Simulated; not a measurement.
# NaMgI3 (built on the sites of a database entry of CsMgF3): a soft mode frozen in, part 3 of 3

Wanted: the energy along a soft mode of NaMgI3 (built on the sites of a database entry of CsMgF3) and the structure at the end.

DFT r2SCAN, scalar-relativistic, plane waves, PAW.

So far. Step 4 (The mode frozen in, largest atomic shift 0.6 Å): The run ends at a pressure of 0.14 GPa, with forces up to 0.19 eV/Å. Step 5 (Energy along the mode, all amplitudes (two of the runs …): The lowest of the steps tried is the last one, at 0.6 Å, 14.9 meV/atom below the parent; the bottom of the well need not coincide with a step.

The structure was built from a prototype and need not be the compound's stable phase.

## (6) Relaxation from the frozen mode (continued)

ELF in the bc plane of the conventional cell at fractional x = 0.000, with atoms of Na and Mg and I within 0.2 Å of it. It is the smooth field of the valence electrons, not physical close to the nuclei.

Ten even steps from '_' (0.00) to '@' (0.80), each cell a mean:
```
__________::**++==**==______________________::++**==..__________
__________..****++**--__________________________________________
____________--****==..__________________..--==========::________
______________....______________________==##@@@@@@@@%%**::______
______________________________________::**%%@@@@@@@@@@##--______
______________________________________--##%%##****##%%%%++..____
__....______________________....____..++%%%%**----==##%%##--____
______________....__________________::##@@%%++--==--##%%%%==____
--..____..::==++++==--..______::--....**@@%%**==--++##@@%%--..::
====....==##%%%%%%%%##++::__::======..==@@@@%%######@@@@##..::==
--==..::%%@@@@%%%%%%@@@@++..--==--==....**%%@@%%%%@@@@%%==__--==
==--..++@@@@##**++**%%@@%%::..====--____::==**##%%##++--..__..==
..__..**@@%%**----==##@@%%--__....________..::----::..________..
____::**%%%%++::==--##%%%%==____________________________________
____..==%%%%##++==**##%%**::______....______________________....
______::##%%%%%%##%%%%%%++..____________________________________
______..++%%@@@@@@@@@@##--______________________________________
________--**##%%%%%%##==..__________________..--==::____________
__________..............____________________==**##**::__________
____________..::--..______________________::**++==**==__________
__________..++####**::____________________..****++##==__________
```
Columns run along b (11.2 Å), rows up along c (7.7 Å), edges of the conventional cell, whose origin can differ from the input's. Atoms in or near the plane, at fractional coordinates: Na at (0.75, 0.05), Na at (0.25, 0.95), Mg at (0.50, 0.50), Mg at (0.00, 0.50), I at (0.25, 0.36), I at (0.75, 0.64).

Electrostatic potential energy in the bc plane of the conventional cell at fractional x = 0.000, with atoms of Na and Mg and I within 0.2 Å of it. With pseudopotentials it is smooth inside the atoms' cores, unlike the true potential.

Ten even steps from '0' (-45 eV) to '9' (10 eV), each cell a mean:
```
99999840017999999999998657899999
99999850027999999999999888999999
99999985578999999999999999999999
99999998889999999999999999999999
99999999999999999999998777899999
99999999999999999999986665799999
99999999999999999999866997589999
78899999999999887889866998579988
36889999999998743688876897689874
01689999999997400168986556788740
00689976678987300068998878998730
03789756656898510378999999999851
67898669985798866789999999999876
88998669985799988899999999999998
99999757866899999999999999999999
99999876568999999999999999999999
99999998889999999999999999999999
99999999999999999999998778999999
99999999999999999999987325899999
99999988789999999999984001799999
99999873258999999999985003799999
```
Columns run along b (11.2 Å; values clipped at the 3rd and 97th percentile), rows up along c (7.7 Å), edges of the conventional cell, whose origin can differ from the input's. Atoms in or near the plane, at fractional coordinates: Na at (0.75, 0.05), Na at (0.25, 0.95), Mg at (0.50, 0.50), Mg at (0.00, 0.50), I at (0.25, 0.36), I at (0.75, 0.64).

Valence density in the bc plane of the conventional cell at fractional x = 0.000, with atoms of Na and Mg and I within 0.2 Å of it. It is the smooth field of the valence electrons, not physical close to the nuclei.

Ten steps, logarithmic in the rise over the least value, from '0' (0 e/Å³) to '9' (25 e/Å³), each cell a mean:
```
00000058972000000000001342000000
00000048861000000000000000000000
00000014520000000000000000000000
00000000000000000000001111000000
00000000000000000000012222100000
00000000000000000000123454210000
00000000000000000000125886321000
00000000000000000000136897421000
42000000000000134200124776321013
86100011111000388610122443211038
97101122221100499710011221110049
74101235642110267400000000000026
10001258873210011000000000000001
00001368974210000000000000000000
00001246753100000000000000000000
00000123332100000000000000000000
00000011211000000000000000000000
00000000100000000000000121000000
00000000000000000000002674100000
00000001110000000000005897200000
00000026641000000000004786100000
```
Columns run along b (11.2 Å), rows up along c (7.7 Å), edges of the conventional cell, whose origin can differ from the input's. Atoms in or near the plane, at fractional coordinates: Na at (0.75, 0.05), Na at (0.25, 0.95), Mg at (0.50, 0.50), Mg at (0.00, 0.50), I at (0.25, 0.36), I at (0.75, 0.64).

The distorted start has space group Imma; the relaxation ends in Imma.

## (7) The phases reached

The phases reached along the modes that were followed are set side by side.

Energies are those of the first relaxation, on the mesh of the frozen mode; space group, volume and gap are those of the last relaxation. Phases, by row:

```
                  mode frozen in  space group  energy from parent (meV/atom)  volume (Å³/atom)  gap on mesh (eV)  lowest zone-centre optical mode (cm⁻¹)  largest shift (Å)
                          parent        Pm-3m                              0             38.79             1.822                                       –                  –
         q = (0, 0, 0), 76i cm⁻¹         P4mm                         -44.32             40.36             1.671                                    21.2              1.206
         q = (0, 0, 0), 76i cm⁻¹          R3m                         -36.57             40.21             1.758                                    -4.5                  1
         q = (0, 0, 0), 76i cm⁻¹         Amm2                         -37.22             40.04             1.824                                   -32.1              1.019
q = (-0.5, -0.5, -0.5), 74i cm⁻¹       I4/mmm                         -30.05             39.84             1.771                                       –              1.107
q = (-0.5, -0.5, -0.5), 74i cm⁻¹         R-3m                         -32.82             40.13             1.753                                       –              1.211
q = (-0.5, -0.5, -0.5), 74i cm⁻¹         Imma                         -128.3             35.39             2.988                                       –              1.062
```

## (8) Outcome

| Item | Value |
| --- | --- |
| unstable mode of the parent | q = (-0.5, -0.5, -0.5), 74i cm⁻¹ |
| depth at the lowest point sampled | 14.9 meV/atom |
| largest atomic shift at that point | 0.6 Å |
| space group reached (within 0.01 Å) | Imma |
| energy gained over the parent (first relaxation, on the mesh of the frozen mode) | 128 meV/atom |
| volume per atom, phase reached | 35.4 Å³ |
| gap on the k-mesh, phase reached | 2.99 eV |

**Reading.** From this start the structure relaxes into Imma, 128 meV/atom below the parent. At the parent's cell the well is 14.86 meV/atom deep on the steps tried, with its lowest point at a shift of 0.6 Å. That is the last step tried, so the steps alone don't bracket the bottom of the well. Relaxing atoms and cell changes the gain by +113.50 meV/atom against the lowest step (energies at zero smearing). Most of the total comes from this relaxation. The frozen pattern makes up only 6 % of the final shifts of the atoms, so other modes or strain give most of the change. The modes of the phase reached were not computed on this path. Of the 6 patterns followed to their end from this parent, this one reaches the lowest energy. Each path keeps the symmetry of its pattern, so a lower phase may lie along a pattern not tried. Spin-orbit coupling is left out, which can matter for the heavy elements here. The starting cell was built on a prototype and not taken from a measurement, so the phase need not exist.

Measured cost of this study's runs, whether or not they are used above (r2SCAN, NaMgI3, cutoff 500 eV), all on 8 threads of Arm Neoverse V2, shared host:

| run | atoms | k-mesh | q-mesh | runs | wall time |
| --- | --- | --- | --- | --- | --- |
| SCF | 5 | 4×4×4 | – | 25 | 0.94 to 4.3 s each |
| cell relaxation | 5 | 6×6×6 | – | 2 | 23 to 36 s each |
| cell relaxation | 5 | 4×4×4 | – | 7 | 4.1 to 62 s each |
| DFPT phonons | 5 | 4×4×4 | – | 3 | 2.4 to 6.8 min each |
| DFPT phonons | 5 | 4×4×4 | 2×2×2 | 1 | 7.7 min |
| DFPT phonons | 5 | 6×6×6 | – | 1 | 12 min |
| SCF | 10 | 4×4×4 | – | 24 | 4.5 to 9.7 s each |
| cell relaxation | 10 | 4×4×4 | – | 3 | 62 s to 3.6 min each |

[Logs are printed without paths, hosts, clocks, repeated set-up lines and the standing remarks that a program may print on its own settings, such as how far it seeks lower states.]

[Hosts, paths, dates, database ids (printed as entryN), source tags and the programs' standing remarks are cut or masked in the printed files.]
